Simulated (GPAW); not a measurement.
# Work function of puckered GeS monolayer at several levels

Wanted: work functions and dipole of puckered GeS monolayer, with the cost of each level. Where a layer proves gapped, the work function hangs on where the smearing puts the Fermi level, and the band edges take its place.

Calculated with GPAW 26.7.0; GPAW, PAW setups; layer in a repeated cell with vacuum, relaxation of atoms and in-plane cell, in the first sound run; inputs show where later runs differ.

## 1. Set-up

The cell holds 4 atoms: 2 Ge and 2 S. Cell: a = 4.470 Å, b = 3.670 Å, c = 16.440 Å, α = 90.0°, β = 90.0°, γ = 90.0°. Vacuum lies along c.

As a file:

```cif
data_structure
_symmetry_space_group_name_H-M 'P 1'
_symmetry_Int_Tables_number 1
_cell_length_a 4.4700
_cell_length_b 3.6700
_cell_length_c 16.4400
_cell_angle_alpha 90.000
_cell_angle_beta 90.000
_cell_angle_gamma 90.000
_cell_volume 269.70
loop_
_atom_site_label
_atom_site_type_symbol
_atom_site_fract_x
_atom_site_fract_y
_atom_site_fract_z
_atom_site_occupancy
Ge1 Ge 0.06000 0.00000 0.42579 1
S2 S 0.44000 0.50000 0.43187 1
S3 S 0.94000 0.00000 0.56813 1
Ge4 Ge 0.56000 0.50000 0.57421 1
```

## 2. Relaxing the atoms

The atoms are relaxed first, since the surface dipole, and with it the work function, follows the positions of the outer layers.

run.py reads:

```python
import json
import numpy as np
from ase import Atoms
from ase.filters import FrechetCellFilter
from ase.optimize import BFGS
from gpaw import GPAW, PW

slab = Atoms(
    ['Ge', 'S', 'S', 'Ge'],
    positions=[
        [0.26820, 0.00000, 7.00000],
        [1.96680, 1.83500, 7.10000],
        [4.20180, 0.00000, 9.34000],
        [2.50320, 1.83500, 9.44000]],
    cell=[[4.47, 0.0, 0.0], [0.0, 3.67, 0.0], [0.0, 0.0, 16.44]],
    pbc=[True, True, True])

slab.calc = GPAW(mode=PW(600), xc='PBE', kpts={'size': (6, 8, 1), 'gamma': True},
                 occupations={'name': 'fermi-dirac', 'width': 0.05}, nbands='200%',
                 convergence={'density': 1e-05}, maxiter=200,
                 symmetry={'tolerance': 1e-3}, txt='slab.txt')
result = {}
# The in-plane cell is free; stress needs a cell that repeats along all three vectors
path = []
opt = BFGS(FrechetCellFilter(slab, mask=[1, 1, 0, 0, 0, 1]), maxstep=0.2)
opt.attach(lambda: path.append((slab.get_potential_energy(), slab.positions.tolist(), slab.get_forces().tolist())))
result['relaxed'] = bool(opt.run(fmax=0.02, steps=45))
result['path'] = path
result['cell'] = slab.cell.tolist()
print('in-plane lattice', slab.cell.cellpar().round(4)[[0, 1, 5]])
energy = slab.get_potential_energy()
fermi = slab.calc.get_fermi_level()
v = slab.calc.get_electrostatic_potential().mean((0, 1)) - fermi
n = slab.calc.get_pseudo_density().mean((0, 1))
L = slab.cell[2, 2]
z = np.arange(len(v)) * L / len(v)
low, high = slab.positions[:, 2].min(), slab.positions[:, 2].max()
below, above = np.interp([low - 4.8, high + 4.8], z, v)
slopes = [np.interp(x, z, np.gradient(v, z)) for x in (low - 4.8, high + 4.8)]
eps = np.array([[slab.calc.get_eigenvalues(k, s) for k in range(len(slab.calc.get_ibz_k_points()))]
                for s in range(slab.calc.get_number_of_spins())]) - fermi
top, bottom = eps[eps < 0].max(), eps[eps > 0].min()
dipole = slab.get_dipole_moment()[2]
print(f'energy {energy:.4f} eV, Fermi level {fermi:.4f} eV, dipole {dipole:.5f} e A')
print(f'potential 4.8 A off the faces, from the Fermi level: lower {below:.4f} eV, upper {above:.4f} eV')
print(f'slope of the potential there: lower {slopes[0]:.5f}, upper {slopes[1]:.5f} eV/A')
print(f'nearest levels on the mesh: {top:.4f} and {bottom:.4f} eV')
print('magnetic moment', round(slab.get_magnetic_moment(), 3))
result.update(energy=energy, fermi=fermi, dipole=dipole, below=below, above=above, slopes=slopes, edges=[top, bottom],
              z=z.tolist(), v=v.tolist(), n=n.tolist(), positions=slab.positions.tolist(),
              forces=slab.get_forces(apply_constraint=False).tolist(), moments=slab.get_magnetic_moments().tolist())
json.dump(result, open('result.json', 'w'))
```

The run is started by

```console
$ OMP_NUM_THREADS=1 OPENBLAS_NUM_THREADS=1 python run.py
```

The program printed:

```text
Step          Energy          fmax
BFGS:    0      -18.157727        0.192053
BFGS:    1      -18.159692        0.172957
BFGS:    2      -18.166504        0.094578
BFGS:    3      -18.166922        0.086806
BFGS:    4      -18.171212        0.078979
BFGS:    5      -18.171496        0.073133
BFGS:    6      -18.172218        0.041867
BFGS:    7      -18.172466        0.018328
in-plane lattice [ 4.4257  3.6661 90.    ]
energy -18.1725 eV, Fermi level -0.9446 eV, dipole 0.00103 e A
potential 4.8 A off the faces, from the Fermi level: lower 4.2011 eV, upper 4.2011 eV
slope of the potential there: lower -0.00026, upper 0.00027 eV/A
nearest levels on the mesh: -0.8927 and 0.8673 eV
magnetic moment 0.0
```

Elapsed: 7.4 min, on 1 thread of Arm Neoverse V1, shared host; peak memory 0.41 GiB.

Numbers from this step:

```
dipole along the normal                    : 0.001031 e·Å
levels nearest the Fermi level on the mesh : -0.8927, 0.8673 eV from the Fermi level
```

Table of electrostatic potential energy of an electron (without an applied field's), less the Fermi level, planar mean by z:

| z (Å) | electrostatic potential energy of an electron (without an applied field's), less the Fermi level, planar mean (eV) |
| --- | --- |
| 0.0 | 4.20 |
| 0.5 | 4.20 |
| 1.0 | 4.20 |
| 1.5 | 4.20 |
| 2.0 | 4.20 |
| 2.5 | 4.20 |
| 3.0 | 4.20 |
| 3.5 | 4.20 |
| 4.0 | 4.19 |
| 4.5 | 4.17 |
| 5.0 | 4.06 |
| 5.5 | 3.60 |
| 6.0 | 1.66 |
| 6.5 | -5.87 |
| 7.0 | -19.1 |
| 7.5 | -8.89 |
| 8.0 | 0.258 |
| 8.5 | -0.244 |
| 9.0 | -10.8 |
| 9.5 | -18.2 |
| 10.0 | -4.45 |
| 10.5 | 2.05 |
| 11.0 | 3.70 |
| 11.5 | 4.08 |
| 12.0 | 4.17 |
| 12.5 | 4.19 |
| 13.0 | 4.20 |
| 13.5 | 4.20 |
| 14.0 | 4.20 |
| 14.5 | 4.20 |
| 15.0 | 4.20 |
| 15.5 | 4.20 |
| 16.0 | 4.20 |

The pseudo valence density, planar mean oscillates, so the rows of the table below give means over windows of 0.86 Å about each position, cut where the curve ends. Its maxima inside the range that stand out by 2 % of the span (Å: e/Å³): 6.51: 0.316, 7.36: 0.367, 9.08: 0.367, 9.93: 0.316. Its minima: 7.02: 0.217, 8.22: 0.177, 9.42: 0.217.

Table of pseudo valence density, planar mean by z; means over each step:

| z (Å) | pseudo valence density, planar mean (e/Å³) |
| --- | --- |
| 3.01 | 2.6e-5 |
| 3.87 | 3.2e-4 |
| 4.73 | 0.00392 |
| 5.59 | 0.0468 |
| 6.45 | 0.247 |
| 7.31 | 0.299 |
| 8.17 | 0.209 |
| 9.03 | 0.303 |
| 9.89 | 0.257 |
| 10.75 | 0.0617 |
| 11.61 | 0.00530 |
| 12.47 | 4.3e-4 |
| 13.33 | 3.5e-5 |

The relaxation lowered the energy of the cell by 0.0147 eV (energies extrapolated to zero smearing; the optimiser's log prints free energies). The largest force left on a free atom is 0.018 eV/Å.

## 3. The slab's potential

The work function is the vacuum plateau of the electrostatic potential less the Fermi level; a dipole layer lets the two faces have plateaus of their own.

This step: GPAW, PAW setups; slab in vacuum (GPAW 26.7.0).

The cell differs from the one that the last finished run ended in (c 16.440 → 16.560 Å).

run.py: that of step 2 with these lines changed.

```diff
@@ -3,4 +3,2 @@
 from ase import Atoms
-from ase.filters import FrechetCellFilter
-from ase.optimize import BFGS
 from gpaw import GPAW, PW
@@ -10,22 +8,15 @@
     positions=[
-        [0.26820, 0.00000, 7.00000],
-        [1.96680, 1.83500, 7.10000],
-        [4.20180, 0.00000, 9.34000],
-        [2.50320, 1.83500, 9.44000]],
-    cell=[[4.47, 0.0, 0.0], [0.0, 3.67, 0.0], [0.0, 0.0, 16.44]],
-    pbc=[True, True, True])
+        [0.28210, 0.00000, 7.00000],
+        [1.93072, 1.83303, 7.20259],
+        [4.14356, 0.00000, 9.35780],
+        [2.49495, 1.83303, 9.56041]],
+    cell=[[4.42568, 0.0, 0.0], [-0.0, 3.66606, 0.0], [0.0, 0.0, 16.5604]],
+    pbc=[True, True, False])
 
-slab.calc = GPAW(mode=PW(600), xc='PBE', kpts={'size': (6, 8, 1), 'gamma': True},
+slab.calc = GPAW(mode=PW(400), xc='PBE', kpts={'size': (6, 8, 1), 'gamma': True},
                  occupations={'name': 'fermi-dirac', 'width': 0.05}, nbands='200%',
                  convergence={'density': 1e-05}, maxiter=200,
+                 poissonsolver={'dipolelayer': 'xy'},
                  symmetry={'tolerance': 1e-3}, txt='slab.txt')
 result = {}
-# The in-plane cell is free; stress needs a cell that repeats along all three vectors
-path = []
-opt = BFGS(FrechetCellFilter(slab, mask=[1, 1, 0, 0, 0, 1]), maxstep=0.2)
-opt.attach(lambda: path.append((slab.get_potential_energy(), slab.positions.tolist(), slab.get_forces().tolist())))
-result['relaxed'] = bool(opt.run(fmax=0.02, steps=45))
-result['path'] = path
-result['cell'] = slab.cell.tolist()
-print('in-plane lattice', slab.cell.cellpar().round(4)[[0, 1, 5]])
 energy = slab.get_potential_energy()
```

The program printed:

```text
energy -18.1448 eV, Fermi level -0.9693 eV, dipole 0.00103 e A
potential 4.8 A off the faces, from the Fermi level: lower 4.2022 eV, upper 4.2021 eV
slope of the potential there: lower -0.00026, upper 0.00026 eV/A
nearest levels on the mesh: -0.8919 and 0.8691 eV
magnetic moment 0.0
```

Elapsed: 38 s, on 1 thread; peak memory 0.22 GiB.

Numbers from this step:

* dipole along the normal: 0.001035 e·Å
* levels nearest the Fermi level on the mesh: -0.8919, 0.8691 eV from the Fermi level
* upper work function: 4.202 eV
* lower work function: 4.202 eV
* upper ionisation energy: 5.094 eV

Electrostatic potential energy of an electron (without an applied field's), less the Fermi level, planar mean against z:

z (Å), electrostatic potential energy of an electron (without an applied field's), less the Fermi level, planar mean (eV) and a bar from the least value:
```
        0        4.2 ##############################
        1        4.2 ##############################
        2        4.2 ##############################
        3        4.2 ##############################
        4        4.2 ##############################
        5        4.1 ##############################
        6        2.1 ###########################
        7      -18.1 
        8       -0.3 ########################
        9       -8.9 ############
       10       -5.9 ################
       11        3.6 #############################
       12        4.2 ##############################
       13        4.2 ##############################
       14        4.2 ##############################
       15        4.2 ##############################
       16        4.2 ##############################
```

The pseudo valence density, planar mean oscillates, so the rows of the table below give means over windows of 0.83 Å about each position, cut where the curve ends. Its maxima inside the range that stand out by 2 % of the span (Å: e/Å³): 6.62: 0.323, 7.45: 0.370, 9.11: 0.370, 9.94: 0.323. Its minima: 7.04: 0.213, 8.28: 0.177, 9.52: 0.213.

The pseudo valence density, planar mean by z; means over each step:

| z (Å) | pseudo valence density, planar mean (e/Å³) |
| --- | --- |
| 2.90 | 1.6e-5 |
| 3.73 | 1.8e-4 |
| 4.56 | 0.00200 |
| 5.39 | 0.0226 |
| 6.22 | 0.182 |
| 7.05 | 0.282 |
| 7.88 | 0.259 |
| 8.71 | 0.266 |
| 9.54 | 0.279 |
| 10.37 | 0.170 |
| 11.20 | 0.0203 |
| 12.03 | 0.00179 |
| 12.86 | 1.6e-4 |
| 13.69 | 1.4e-5 |

The layer is gapped, so the Fermi level lies somewhere inside the gap, set by smearing and numerics, and these work functions are no property of the material; the band edges below the vacuum level are. The potential is flat to 2.6e-4 eV/Å where it is read, so the vacuum is wide enough.

## 4. Self-consistent run: xc = "LDA"

The same geometry under LDA, to see how far the functional moves the levels against the vacuum.

run.py: that of step 3 with these lines changed.

```diff
@@ -15,3 +15,3 @@
 
-slab.calc = GPAW(mode=PW(400), xc='PBE', kpts={'size': (6, 8, 1), 'gamma': True},
+slab.calc = GPAW(mode=PW(400), xc='LDA', kpts={'size': (6, 8, 1), 'gamma': True},
                  occupations={'name': 'fermi-dirac', 'width': 0.05}, nbands='200%',
```

The program printed:

```text
energy -20.3218 eV, Fermi level -1.2605 eV, dipole 0.00105 e A
potential 4.8 A off the faces, from the Fermi level: lower 4.4855 eV, upper 4.4854 eV
slope of the potential there: lower -0.00024, upper 0.00024 eV/A
nearest levels on the mesh: -0.8234 and 0.8071 eV
magnetic moment 0.0
```

Run time: 35 s. Hardware: 1 thread; peak memory 0.21 GiB.

Numbers from this step:

```yaml
dipole_along_the_normal: 0.001054 e·Å
levels_nearest_the_fermi_level_on_the_mesh: -0.8234, 0.8071 eV from the Fermi level
upper_work_function: 4.485 eV
lower_work_function: 4.486 eV
upper_ionisation_energy: 5.309 eV
```

Electrostatic potential energy of an electron (without an applied field's), less the Fermi level, planar mean against z:

| z (Å) | electrostatic potential energy of an electron (without an applied field's), less the Fermi level, planar mean (eV) |
| --- | --- |
| 0 | 4.49 |
| 1 | 4.49 |
| 2 | 4.49 |
| 3 | 4.49 |
| 4 | 4.48 |
| 5 | 4.37 |
| 6 | 2.35 |
| 7 | -17.8 |
| 8 | 0.0583 |
| 9 | -8.52 |
| 10 | -5.63 |
| 11 | 3.89 |
| 12 | 4.45 |
| 13 | 4.48 |
| 14 | 4.49 |
| 15 | 4.49 |
| 16 | 4.49 |

The pseudo valence density, planar mean by z:

z (Å), pseudo valence density, planar mean (e/Å³) and a bar from the least value:
```
     0.00      0.000 
     0.41      0.000 
     0.83      0.000 
     1.24      0.000 
     1.86      0.000 
     2.28      0.000 
     2.69      0.000 
     3.11      0.000 
     3.52      0.000 
     3.93      0.000 
     4.35      0.001 
     4.76      0.003 
     5.38      0.017 #
     5.80      0.055 ####
     6.21      0.165 #############
     6.62      0.323 ##########################
     7.04      0.213 #################
     7.45      0.372 ##############################
     7.87      0.251 ####################
     8.49      0.195 ################
     8.90      0.330 ###########################
     9.32      0.290 #######################
     9.73      0.272 ######################
    10.14      0.260 #####################
    10.56      0.096 ########
    10.97      0.031 ##
    11.59      0.005 
    12.01      0.001 
    12.42      0.000 
    12.83      0.000 
    13.25      0.000 
    13.66      0.000 
    14.08      0.000 
    14.49      0.000 
    15.11      0.000 
    15.53      0.000 
    15.94      0.000 
    16.35      0.000
```

Force by atom:

| atom | x (eV/Å) | y (eV/Å) | z (eV/Å) | size |
| --- | --- | --- | --- | --- |
| Ge1 | 0.134 | 0.000 | 0.367 | 0.390 |
| S2 | -0.134 | 0.000 | 0.255 | 0.288 |
| S3 | -0.134 | 0.000 | -0.255 | 0.288 |
| Ge4 | 0.134 | 0.000 | -0.367 | 0.391 |

The highest filled level lies 0.823 eV under the Fermi level, so the ionisation energy from the upper face is 4.485 + 0.823 = 5.309 eV, against 5.094 eV in the base run.

## 5. Self-consistent run: xc = "vdW-DF2"

The same geometry under vdW-DF2, to see how far the functional moves the levels against the vacuum (the van der Waals functionals take revPBE setups).

run.py: that of step 4 with these lines changed.

```diff
@@ -15,3 +15,3 @@
 
-slab.calc = GPAW(mode=PW(400), xc='LDA', kpts={'size': (6, 8, 1), 'gamma': True},
+slab.calc = GPAW(mode=PW(400), xc='vdW-DF2', kpts={'size': (6, 8, 1), 'gamma': True},
                  occupations={'name': 'fermi-dirac', 'width': 0.05}, nbands='200%',
```

The program printed:

```text
energy -197.4353 eV, Fermi level -1.7192 eV, dipole 0.00103 e A
potential 4.8 A off the faces, from the Fermi level: lower 5.0319 eV, upper 5.0319 eV
slope of the potential there: lower -0.00141, upper 0.00141 eV/A
nearest levels on the mesh: -0.3820 and 0.3405 eV
magnetic moment 0.0
```

The job ended after 48 s (1 thread; peak memory 0.37 GiB).

This step gave:

| Property | Result |
| --- | --- |
| dipole along the normal | 0.001032 e·Å |
| levels nearest the Fermi level on the mesh | -0.3820, 0.3405 eV from the Fermi level |
| upper work function | 5.032 eV |
| lower work function | 5.032 eV |
| upper ionisation energy | 5.414 eV |

The highest filled level lies 0.382 eV under the Fermi level, so the ionisation energy from the upper face is 5.032 + 0.382 = 5.414 eV, against 5.094 eV in the base run. The gap on the mesh falls from 1.76 to 0.722 eV, more than a change of this kind should bring; an empty state of the vacuum under the conduction band is the likely cause.

## 6. Self-consistent run: xc = "revPBE"

The same geometry under revPBE, to see how far the functional moves the levels against the vacuum.

run.py: that of step 5 with these lines changed.

```diff
@@ -15,3 +15,3 @@
 
-slab.calc = GPAW(mode=PW(400), xc='vdW-DF2', kpts={'size': (6, 8, 1), 'gamma': True},
+slab.calc = GPAW(mode=PW(400), xc='revPBE', kpts={'size': (6, 8, 1), 'gamma': True},
                  occupations={'name': 'fermi-dirac', 'width': 0.05}, nbands='200%',
```

The program printed:

```text
energy -17.1258 eV, Fermi level -0.8621 eV, dipole 0.00103 e A
potential 4.8 A off the faces, from the Fermi level: lower 4.0903 eV, upper 4.0903 eV
slope of the potential there: lower -0.00027, upper 0.00027 eV/A
nearest levels on the mesh: -0.9191 and 0.8938 eV
magnetic moment 0.0
```

Wall time 38 s (1 thread); peak memory 0.22 GiB.

Numbers from this step:

- dipole along the normal: 0.001031 e·Å
- levels nearest the Fermi level on the mesh: -0.9191, 0.8938 eV from the Fermi level
- upper work function: 4.090 eV
- lower work function: 4.090 eV
- upper ionisation energy: 5.009 eV

Table of electrostatic potential energy of an electron (without an applied field's), less the Fermi level, planar mean by z:

| z (Å) | electrostatic potential energy of an electron (without an applied field's), less the Fermi level, planar mean (eV) |
| --- | --- |
| 0 | 4.09 |
| 1 | 4.09 |
| 2 | 4.09 |
| 3 | 4.09 |
| 4 | 4.08 |
| 5 | 3.97 |
| 6 | 1.97 |
| 7 | -18.2 |
| 8 | -0.356 |
| 9 | -8.96 |
| 10 | -6.00 |
| 11 | 3.50 |
| 12 | 4.06 |
| 13 | 4.09 |
| 14 | 4.09 |
| 15 | 4.09 |
| 16 | 4.09 |

The highest filled level lies 0.919 eV under the Fermi level, so the ionisation energy from the upper face is 4.090 + 0.919 = 5.009 eV, against 5.094 eV in the base run.

## 7. Self-consistent run: xc = "RPBE"

The same geometry under RPBE, to see how far the functional moves the levels against the vacuum.

run.py: that of step 6 with these lines changed.

```diff
@@ -15,3 +15,3 @@
 
-slab.calc = GPAW(mode=PW(400), xc='revPBE', kpts={'size': (6, 8, 1), 'gamma': True},
+slab.calc = GPAW(mode=PW(400), xc='RPBE', kpts={'size': (6, 8, 1), 'gamma': True},
                  occupations={'name': 'fermi-dirac', 'width': 0.05}, nbands='200%',
```

The program printed:

```text
energy -16.9917 eV, Fermi level -0.8462 eV, dipole 0.00103 e A
potential 4.8 A off the faces, from the Fermi level: lower 4.0831 eV, upper 4.0831 eV
slope of the potential there: lower -0.00028, upper 0.00028 eV/A
nearest levels on the mesh: -0.9264 and 0.9044 eV
magnetic moment 0.0
```

Elapsed: 39 s, on 1 thread; peak memory 0.22 GiB.

Numbers from this step:

```yaml
dipole_along_the_normal: 0.001030 e·Å
levels_nearest_the_fermi_level_on_the_mesh: -0.9264, 0.9044 eV from the Fermi level
upper_work_function: 4.083 eV
lower_work_function: 4.083 eV
```

The highest filled level lies 0.926 eV under the Fermi level, so the ionisation energy from the upper face is 4.083 + 0.926 = 5.009 eV, against 5.094 eV in the base run.

(Continued in part 2 of 2.)

[Logs are printed without paths, hosts, clocks, repeated set-up lines and the standing remarks that a program may print on its own settings, such as how far it seeks lower states.]

[Hosts, paths, dates, database ids (printed as entryN), source tags and the programs' standing remarks are cut or masked in the printed files.]
